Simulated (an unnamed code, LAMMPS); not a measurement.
# Rapidly quenched Cu31Zr69 (at. %) (61 atoms): cheaper and dearer calculations compared

One fixed geometry of rapidly quenched Cu31Zr69 (at. %) (61 atoms) is solved on a ladder of settings. A setting counts as converged where the r.m.s. difference of forces stays under 1 % of the r.m.s. force.

Program: the unnamed code. Level of theory: Kohn-Sham DFT, PBE, PAW (set soft_2), plane waves. Results are calculated unless marked as measured.

## 1. Starting point

The cell holds 61 atoms: 19 Cu and 42 Zr. Cell: a = 10.768 Å, b = 10.768 Å, c = 10.768 Å, α = 90.0°, β = 90.0°, γ = 90.0°. 61 atoms (19 Cu, 42 Zr) placed at random at 6.29 g/cm³, melted at 2200 K for 10 ps at fixed volume with the Finnis-Sinclair Cu-Zr potential (Mendelev, file CuZr_mm.eam.fs of the LAMMPS distribution). Quenched from 2200 K to 300 K at 3 K/ps and zero pressure, held 5 ps, then minimised at fixed cell.

Before any run, some limits are plain. The quench rate of 3 K/ps is orders of magnitude faster than experiment, which tends to freeze in extra defects. The starting topology of bonds comes from the classical model, and needn't be the one that DFT or experiment would give. The electron count is odd and the run has no spin polarisation.

## 2. Making the structure

A classical potential supplies the starting structure, since it reaches far longer times than DFT.

This step: classical MD, Finnis-Sinclair Cu-Zr potential (Mendelev, file CuZr_mm.eam.fs of the LAMMPS distribution) (LAMMPS 22 Jul 2025 - Update 4).

in.lmp

```
# melt-quench of Cu19Zr42
units metal
atom_style atomic
boundary p p p
region box block 0 10.9979 0 10.9979 0 10.9979
create_box 2 box
mass 1 63.5460   # Cu
mass 2 91.2240   # Zr
create_atoms 1 random 19 96329 NULL overlap 2.01 maxtry 2000
create_atoms 2 random 42 96336 NULL overlap 2.01 maxtry 2000
pair_style eam/fs
pair_coeff * * CuZr_mm.eam.fs Cu Zr
neigh_modify delay 0 every 1 check yes
thermo_style custom step time temp pe press density
thermo_modify norm yes
timestep 0.002
thermo 100
min_style cg
minimize 1e-4 1e-4 200 2000
reset_timestep 0
velocity all create 2200 96330 mom yes dist gaussian
fix lim all nve/limit 0.05
fix lan all langevin 2200 2200 0.2 96331 zero yes
thermo 500
run 1000 post no
unfix lim
unfix lan
thermo 833
fix md all nvt temp 2200 2200 0.2
run 5000 post no
unfix md
thermo 31666
fix md all npt temp 2200 300 0.2 iso 0 0 2
run 316667 post no
unfix md
thermo 1250
fix md all npt temp 300 300 0.2 iso 0 0 2
run 2500 post no
unfix md
thermo 100
min_style cg
minimize 0 1e-3 2000 20000
write_dump all custom glass.dump id type xs ys zs modify sort id
```

On the command line:

```console
$ lmp -in in.lmp -log none -nocite
```

Numbers of over 12 decimals in the logs are rounded to 6 here.

The program printed:

```text
LAMMPS (22 Jul 2025 - Update 4)
Created orthogonal box = (0 0 0) to (10.9979 10.9979 10.9979)
Created 19 atoms
Created 42 atoms
   Step          Time           Temp          PotEng         Press         Density
         0   0              0             -3.4190843      279097.6       6.289923
        74   0.148          0             -5.354523      -68883.592      6.289923
Loop on 1 MPI rank(s) for 74 steps with 61 atoms
Minimization stats:
  Stopping criterion = energy tolerance
  Energy initial, next-to-last, final =
      -3.4190843420911  -5.35402422346648  -5.35452298953804
  Force two-norm initial, final = 83.067748 0.4175441
  Iterations, force evaluations = 74 80
   Step          Time           Temp          PotEng         Press         Density
         0   0              2200          -5.354523      -55183.346      6.289923
       500   1              2024.0186     -5.0181172     -2766.8885      6.289923
      1000   2              2186.6367     -4.9926958     -1930.8918      6.289923
Loop on 1 MPI rank(s) for 1000 steps with 61 atoms
   Step          Time           Temp          PotEng         Press         Density
      1000   2              2186.6367     -4.9926958     -1930.8918      6.289923
      1666   3.332          2300.2186     -4.9936781      7061.2975      6.289923
      2499   4.998          2134.6384     -4.9872789     -12759.062      6.289923
      3332   6.664          2556.9284     -5.0253923     -11084.132      6.289923
      4165   8.33           2383.7613     -5.047244      -8103.9053      6.289923
      4998   9.996          1904.3882     -5.0084904     -8384.9187      6.289923
      5831   11.662         2270.8207     -5.0422816      1992.6566      6.289923
[... 1 line left out ...]
Loop on 1 MPI rank(s) for 5000 steps with 61 atoms
   Step          Time           Temp          PotEng         Press         Density
[... 12 lines left out ...]
Loop on 1 MPI rank(s) for 316667 steps with 61 atoms
   Step          Time           Temp          PotEng         Press         Density
[... 3 lines left out ...]
    325167   650.334        233.71434     -5.3939045     -14914.957      6.7016609
Loop on 1 MPI rank(s) for 2500 steps with 61 atoms
   Step          Time           Temp          PotEng         Press         Density
    325167   650.334        233.71434     -5.3939045     -14914.957      6.7016609
    325200   650.4          233.71434     -5.4311552     -19812.824      6.7016609
    325214   650.428        233.71434     -5.431156      -19809.277      6.7016609
Loop on 1 MPI rank(s) for 47 steps with 61 atoms
Minimization stats:
  Stopping criterion = force tolerance
  Energy initial, next-to-last, final =
     -5.39390448961767  -5.43115595052586  -5.43115595277587
  Force two-norm initial, final = 4.8654552 0.00095133234
  Iterations, force evaluations = 47 92
```

## 3. Plane-wave single point

This run is the reference for what follows, at a cutoff of 420 eV.

input.yaml

```yaml
crystal:
  lattice:
    - [10.76789, 0.0, 0.0]
    - [0.0, 10.76789, 0.0]
    - [0.0, 0.0, 10.76789]
  atoms:
    - { symbol: Cu, position: [0.62319, 0.00258, 0.01358] }
    - { symbol: Cu, position: [0.98715, 0.85697, 0.30975] }
    - { symbol: Cu, position: [0.32076, 0.1572, 0.33964] }
    - { symbol: Cu, position: [0.32094, 0.68556, 0.20823] }
    - { symbol: Cu, position: [0.00161, 0.52867, 0.54142] }
    - { symbol: Cu, position: [0.33022, 0.42082, 0.84489] }
    - { symbol: Cu, position: [0.85822, 0.75712, 0.13071] }
    - { symbol: Cu, position: [0.33133, 0.80026, 0.62356] }
    - { symbol: Cu, position: [0.09366, 0.32966, 0.64847] }
    - { symbol: Cu, position: [0.52951, 0.9569, 0.35154] }
    - { symbol: Cu, position: [0.87448, 0.86549, 0.73768] }
    - { symbol: Cu, position: [0.72948, 0.49982, 0.86193] }
    - { symbol: Cu, position: [0.15871, 0.0368, 0.98829] }
    - { symbol: Cu, position: [0.62765, 0.4644, 0.2504] }
    - { symbol: Cu, position: [0.03104, 0.36814, 0.15567] }
    - { symbol: Cu, position: [0.98617, 0.18309, 0.03552] }
    - { symbol: Cu, position: [0.92296, 0.20129, 0.47579] }
    - { symbol: Cu, position: [0.85458, 0.44542, 0.39184] }
    - { symbol: Cu, position: [0.47665, 0.18582, 0.95672] }
    - { symbol: Zr, position: [0.17553, 0.58087, 0.73359] }
    - { symbol: Zr, position: [0.96373, 0.11835, 0.76059] }
    - { symbol: Zr, position: [0.67125, 0.77102, 0.89092] }
    - { symbol: Zr, position: [0.79308, 0.63332, 0.65023] }
    - { symbol: Zr, position: [0.36301, 0.70987, 0.93433] }
    - { symbol: Zr, position: [0.42047, 0.06153, 0.56976] }
    - { symbol: Zr, position: [0.4887, 0.59191, 0.71207] }
    - { symbol: Zr, position: [0.6507, 0.17836, 0.46895] }
    - { symbol: Zr, position: [0.60946, 0.45396, 0.49046] }
    - { symbol: Zr, position: [0.60493, 0.84698, 0.59721] }
    - { symbol: Zr, position: [0.95583, 0.66787, 0.89931] }
    - { symbol: Zr, position: [0.82343, 0.25465, 0.24321] }
    - { symbol: Zr, position: [0.34528, 0.34243, 0.5593] }
    - { symbol: Zr, position: [0.88868, 0.96253, 0.98431] }
    - { symbol: Zr, position: [0.54325, 0.20064, 0.20543] }
    - { symbol: Zr, position: [0.04542, 0.78377, 0.54517] }
    - { symbol: Zr, position: [0.78079, 0.69386, 0.37532] }
    - { symbol: Zr, position: [0.75638, 0.97684, 0.23842] }
    - { symbol: Zr, position: [0.57919, 0.74034, 0.15169] }
    - { symbol: Zr, position: [0.1455, 0.87897, 0.79191] }
    - { symbol: Zr, position: [0.25876, 0.25166, 0.08444] }
    - { symbol: Zr, position: [0.5512, 0.30744, 0.74771] }
    - { symbol: Zr, position: [0.84402, 0.97118, 0.50637] }
    - { symbol: Zr, position: [0.00153, 0.38331, 0.88933] }
    - { symbol: Zr, position: [0.42371, 0.95772, 0.83748] }
    - { symbol: Zr, position: [0.49486, 0.69244, 0.40857] }
    - { symbol: Zr, position: [0.06724, 0.08291, 0.25556] }
    - { symbol: Zr, position: [0.12214, 0.81406, 0.09622] }
    - { symbol: Zr, position: [0.82694, 0.34813, 0.65851] }
    - { symbol: Zr, position: [0.11584, 0.34004, 0.38689] }
    - { symbol: Zr, position: [0.81654, 0.51336, 0.10927] }
    - { symbol: Zr, position: [0.68318, 0.06143, 0.7567] }
    - { symbol: Zr, position: [0.37455, 0.43416, 0.27413] }
    - { symbol: Zr, position: [0.74369, 0.2486, 0.96788] }
    - { symbol: Zr, position: [0.38153, 0.96796, 0.12211] }
    - { symbol: Zr, position: [0.2667, 0.88396, 0.3722] }
    - { symbol: Zr, position: [0.25229, 0.18817, 0.80399] }
    - { symbol: Zr, position: [0.14355, 0.07686, 0.54665] }
    - { symbol: Zr, position: [0.25165, 0.59781, 0.47023] }
    - { symbol: Zr, position: [0.51421, 0.45987, 0.01472] }
    - { symbol: Zr, position: [0.19692, 0.52769, 0.04237] }
    - { symbol: Zr, position: [0.0449, 0.6043, 0.27896] }
kpoints:
  mp_grid: { grid: [2, 2, 2] }
hamiltonian:
  xc: pbe
scf:
  occupations: { method: cold, width: 0.15 }
output:
  forces: true
  stress: true
  populations: true
  dos:
    method: { smearing: { sigma: 0.15 } }
    de: 0.1
    projected: { site_lists: { Cu: [Cu], Zr: [Zr] } }
  eigenvalues: true
  write_density: true
  write_potential: true
  volumetric_format: npy
  elf: true
```

On the command line:

```console
$ dft run input.yaml --threads 8 --pin off --max-ram 15872MiB --backend cpu --events-out ev --progress --plain --runs-dir out
```

The program printed:

```text
Engine: dft, aarch64-unknown-linux-gnu
Pseudopotentials: kind: paw
Pseudopotential: Cu, paw, valence charge 19, recommended cutoff 420 eV (normal), Cu.paw
Pseudopotential: Zr, paw, valence charge 12, recommended cutoff 420 eV (normal), Zr.paw
[... 5 lines on functional and potentials left out ...]
Crystal: 61 atoms, lattice volume = 1248.509 Å³
Basis set: ecut = 420 eV, 24303 PW (Γ), exchange–correlation on 144×144×144 points (8 copies of the dense FFT grid, shifted against one another)
Bands: 519, of which v1, the nominal top of the filled ones, is band 433 counted from 1 (432 counted from 0)
Symmetry: 1 space group operations
Space group: P1 (ITA 1), of the structure as read, at distance tolerance 1.1e-4 Å
k-points: 8
[... 5 lines on functional and potentials left out ...]
Initial density: superposition of atomic densities (neutral atoms: chi_scale 0, normalization atom), corrected by the library's trained network
Initial wavefunctions: pseudopotential atomic-orbital guess
Functional: x = pbe(κ = 0.804, μ = 0.219515), c = pbe(β = 0.066725)
SCF iter   1: F=—  HF=-301598.374232 eV  |F-HF|=—  |Δ(HF+E_count)|=         —  Δρ=5.81e-3  dr2=1.59e0  ethr=1.77e-3  ⟨swp⟩=4.1  Hψ=12886  notcnv=0
preconditioner: auto → Kerker (q_TF=auto, 2.566 Å⁻¹)  [metal: Δε(μ)=0.001 eV  Ē_g=3.848 eV  σ=0.150 eV  W_gap=0.00  n_scr=364 (ndim 8)  ℏωp=20.4 eV  f_vac=0.000  D(μ)=76.31/eV (n_scr^D=750)]
SCF iter   2: F=—  HF=-301598.311043 eV  |F-HF|=—  |Δ(HF+E_count)|=   6.32e-2  S|Δr|=    0.00e0  Δρ=2.80e-3  dr2=3.59e-1  ethr=1.84e-4  ⟨swp⟩=1.0  Hψ=4776  notcnv=0
SCF iter   3: F=—  HF=-301598.293036 eV  |F-HF|=—  |Δ(HF+E_count)|=   1.80e-2  S|Δr|=    0.00e0  Δρ=1.96e-3  dr2=3.68e-2  ethr=4.15e-5  ⟨swp⟩=2.0  Hψ=4512  notcnv=0
SCF iter   4: F=—  HF=-301598.287187 eV  |F-HF|=—  |Δ(HF+E_count)|=   5.85e-3  S|Δr|=    0.00e0  Δρ=4.93e-4  dr2=4.02e-3  ethr=4.26e-6  ⟨swp⟩=2.0  Hψ=6896  notcnv=0
SCF iter   5: F=—  HF=-301598.286798 eV  |F-HF|=—  |Δ(HF+E_count)|=   3.90e-4  S|Δr|=    0.00e0  Δρ=1.54e-4  dr2=3.78e-4  ethr=4.64e-7  ⟨swp⟩=2.0  Hψ=5272  notcnv=0
SCF iter   6: F=—  HF=-301598.286812 eV  |F-HF|=—  |Δ(HF+E_count)|=   1.47e-5  S|Δr|=    0.00e0  Δρ=1.03e-4  dr2=8.88e-5  ethr=4.37e-8  ⟨swp⟩=2.1  Hψ=7092  notcnv=0
SCF iter   7: F=—  HF=-301598.288627 eV  |F-HF|=—  |Δ(HF+E_count)|=   1.81e-3  S|Δr|=    0.00e0  Δρ=3.52e-5  dr2=1.55e-5  ethr=1.03e-8  ⟨swp⟩=2.0  Hψ=7204  notcnv=0
SCF iter   8: F=—  HF=-301598.288625 eV  |F-HF|=—  |Δ(HF+E_count)|=   1.77e-6  S|Δr|=    0.00e0  Δρ=8.55e-6  dr2=1.42e-6  ethr=1.80e-9  ⟨swp⟩=2.0  Hψ=6669  notcnv=0
SCF iter   9: F=—  HF=-301598.288625 eV  |F-HF|=—  |Δ(HF+E_count)|=   7.31e-8  S|Δr|=    0.00e0  Δρ=8.29e-6  dr2=6.79e-7  ethr=1.65e-10  ⟨swp⟩=2.0  Hψ=7192  notcnv=0
SCF iter  10: F=-301598.288625 eV  HF=-301598.288625 eV  |F-HF|=3.98e-8  |Δ(HF+E_count)|=   1.12e-7  S|Δr|=    0.00e0  Δρ=1.93e-6  dr2=4.60e-8  ethr=1.16e-11  ⟨swp⟩=11.0  Hψ=26345  notcnv=0
SCF 1 converged in 10 iterations: F = -301598.288625 eV  dr2 = 4.60e-8
  greatest PAW one-centre occupation: 1.000 electrons in one spin orbital (limit 2), on the Cu atom at site 7 (counted from 0), in its partial waves of l = 0
SCF converged after 10 iterations
Stability not checked: this state was not tested for a lower state beside it, because cold or Methfessel-Paxton smearing, or corrected tetrahedra, fill the levels in a way that the test cannot read (fill_not_monotonic; see scf.lower_state_search)
Free energy (F): -301598.288625 eV
Harris-Foulkes:  -301598.288625 eV  (|F-HF|=3.98e-8)
Internal energy: -301598.282082 eV  (E = F + TS)
E sigma→0 (E₀):  -301598.286444 eV
Entropy (-TS):   -0.006542 eV (-0.107 meV/atom)
Fermi energy:    13.767706 eV
Step filling:    the computed levels leave a gap of 0.0004 eV = 0.0 smearing widths at the electron count; against every level under it full and every level over it empty, smearing changes F+E_penalty+E_count by -15.745 meV and its σ→0 estimate by -13.564 meV
--- Per-component energies (eV) ---
  E_band       = -12176.354883
  E_kinetic    = 19619.660976
  E_local      = -130804.945817  (includes V_loc(G=0)·N_el)
  E_nonlocal   = 10672.293933
  E_hartree    = 55165.195957
  E_xc         = -8473.704582
  E_vxc        = -10190.788195  (∫ρ·V_xc dr)
  E_paw        = -155576.135604  (= ΣΔE_a)
  E_vpaw       = -11802.906503  (= ΣTr[D̂ρ^β])
  E_aug_tail   = 0.006364  (compensation charges beyond the density's cutoff)
  E_ewald      = -92200.653309
  E_smearing   = -0.006542  (= −TS)
  E_closure    = -0.000000  (closes the sum)
  Σ components = -301598.288625   (vs F -301598.288625, Δ=0.00e0)
--- Forces (eV/Å), atoms counted from 1 ---
  atom   1  Cu     0.00603470     0.15302472     0.13045139
  atom   2  Cu    -0.22423794    -0.00061839     0.13213051
  atom   3  Cu    -0.09133693    -0.01738146     0.06956530
  atom   4  Cu     0.09091313     0.01091220    -0.25634773
  atom   5  Cu     0.35051665    -0.08878939     0.12936719
  atom   6  Cu    -0.13456598    -0.10337449     0.11739141
  atom   7  Cu    -0.01782240    -0.00056116     0.17368864
  atom   8  Cu    -0.11045301     0.01797301     0.17849295
  atom   9  Cu    -0.08380039    -0.07164683    -0.12028614
  atom  10  Cu    -0.07303608     0.04217771    -0.08755610
  atom  11  Cu    -0.29096176     0.06846691     0.10965600
  atom  12  Cu     0.06927815    -0.09634323     0.00344832
  atom  13  Cu    -0.16836723     0.16197729     0.03073745
  atom  14  Cu     0.18337041    -0.07558253    -0.07347773
[...]
atom  60  Zr    -0.42588568    -0.17487937    -0.16253404
  atom  61  Zr    -0.22062536     0.23723420     0.34343769
  max |Σ_I F_I| component: 9.27e-6 eV/Å
--- Stress (GPa, compression-positive) ---
       -3.798631       0.354587       0.018905
        0.354587      -3.049756       0.196999
        0.018905       0.196999      -3.262407
  P = ⅓ Tr σ = -3.3703 GPa (-33.703 kbar)
--- Band table (eV; the first three rows and the last of 8) ---
  k-point 0: bands = ["-99.3595", "-99.3463", "-99.3291", "-99.3136", [... 503 levels ...], "16.2107", "16.2461", "16.2943", "16.3386", "16.3749", "16.4312", "16.4683", "16.5101", "16.5258", "16.5607", "16.5773", "16.6222"]
[...]
--- Löwdin populations: 61 sites ---
  site symbol       q [e]
     0     Cu     18.6327
     1     Cu     18.5802
     2     Cu     18.5840
[...]
60     Zr     12.0437
  spilling = 0.007665 (of n_electrons = 865.000000)
```

The job ended after 10 min (8 threads of Arm Neoverse N1, shared host; peak memory 12 GiB).

The program notes that it cut back its work space to fit the memory limit.

Numbers from this run:

* free energy: -301598.2886 eV
* free energy per atom: -4944.2342 eV/atom
* SCF cycles: 10
* pressure: -3.37 GPa
* r.m.s. force component: 0.2268 eV/Å
* longest force: 0.8227 eV/Å
* Fermi energy: 13.77 eV
* levels partly filled by over 2 per cent: 93
* spilling of the projection: 0.007665

The r.m.s. force component of 0.23 eV/Å and the pressure of -3.4 GPa set the scale for the differences below.

## 4. Functional r2SCAN (500 eV)

The meta-GGA r2SCAN uses the kinetic energy density as well as the density and its gradient. Besides, the cutoff goes from 420 to 500 eV.

This step: Kohn-Sham DFT, r2SCAN, PAW (set soft_2), plane waves (unnamed code).

input.yaml, the sections that differ from step 3:

```yaml
hamiltonian:
  xc: r2scan
output:
  forces: true
  stress: true
  populations: true
  dos:
    method: { smearing: { sigma: 0.08 } }
    de: 0.1
    projected: { site_lists: { Cu: [Cu], Zr: [Zr] } }
  eigenvalues: true
# crystal, kpoints, scf: as in step 3
```

The program printed:

```text
[...]
Crystal: 61 atoms, lattice volume = 1248.509 Å³
Basis set: ecut = 500 eV, 31559 PW (Γ), exchange–correlation on 320×320×320 points (64 copies of the dense FFT grid, shifted against one another)
Bands: 519, of which v1, the nominal top of the filled ones, is band 433 counted from 1 (432 counted from 0)
Symmetry: 1 space group operations
[...]
k-points: 8
[...]
SCF iter   1: F=—  HF=-302182.121574 eV  |F-HF|=—  |Δ(HF+E_count)|=         —  Δρ=2.82e-2  dr2=9.22e0  dr2_τ=2.18e-1  ethr=1.77e-3  ⟨swp⟩=4.4  Hψ=13009  notcnv=0
[...]
SCF iter  15: F=—  HF=-302182.216661 eV  |F-HF|=—  |Δ(HF+E_count)|=   2.44e-8  S|Δr|=    0.00e0  Δρ=1.01e-5  dr2=9.73e-7  dr2_τ=9.66e-9  ethr=2.46e-10  ⟨swp⟩=2.0  Hψ=7188  notcnv=0  defer=404
SCF iter  16: F=-302182.216661 eV  HF=-302182.216661 eV  |F-HF|=7.92e-9  |Δ(HF+E_count)|=   8.77e-8  S|Δr|=    0.00e0  Δρ=2.67e-6  dr2=8.70e-8  dr2_τ=2.97e-9  ethr=1.16e-11  ⟨swp⟩=7.4  Hψ=17470  notcnv=0
SCF 1 converged in 16 iterations: F = -302182.216661 eV  dr2 = 8.70e-8
[...]
SCF converged after 16 iterations
[...]
Free energy (F): -302182.216661 eV
[...]
Internal energy: -302182.213566 eV  (E = F + TS)
E sigma→0 (E₀):  -302182.215629 eV
Entropy (-TS):   -0.003095 eV (-0.051 meV/atom)
Fermi energy:    13.764164 eV
[...]
Σ components = -302182.216661   (vs F -302182.216661, Δ=0.00e0)
--- Forces (eV/Å), atoms counted from 1 ---
  atom   1  Cu    -0.04056733     0.21909286     0.10060225
  atom   2  Cu    -0.25056521     0.01112515     0.11513997
  atom   3  Cu    -0.09967411    -0.03944877     0.07171566
  atom   4  Cu     0.09267155     0.01992952    -0.27754825
[...]
atom  61  Zr    -0.26985022     0.28123583     0.40284319
  max |Σ_I F_I| component: 2.22e-5 eV/Å
--- Stress (GPa, compression-positive) ---
       -4.782808       0.248625       0.085349
        0.248624      -4.040982       0.262493
        0.085349       0.262493      -4.420910
  P = ⅓ Tr σ = -4.4149 GPa (-44.149 kbar)
--- Band table (eV; the first three rows and the last of 8) ---
[...]
--- Löwdin populations: 61 sites ---
  site symbol       q [e]
     0     Cu     18.6465
     1     Cu     18.5938
     2     Cu     18.5921
[...]
60     Zr     12.0057
  spilling = 0.008779 (of n_electrons = 865.000000)
```

Elapsed: 14 min, on 8 threads; peak memory 12 GiB; 80 min of CPU time.

Forces differ from the reference by 55 meV/Å r.m.s., 24 % of their size; the pressure by -1.0 GPa.

(Part 1 of 3 ends here.)

[Logs are printed without paths, hosts, clocks, repeated set-up lines and the standing remarks that a program may print on its own settings, such as how far it seeks lower states.]

[Hosts, paths, dates, database ids (printed as entryN), source tags and the programs' standing remarks are cut or masked in the printed files.]
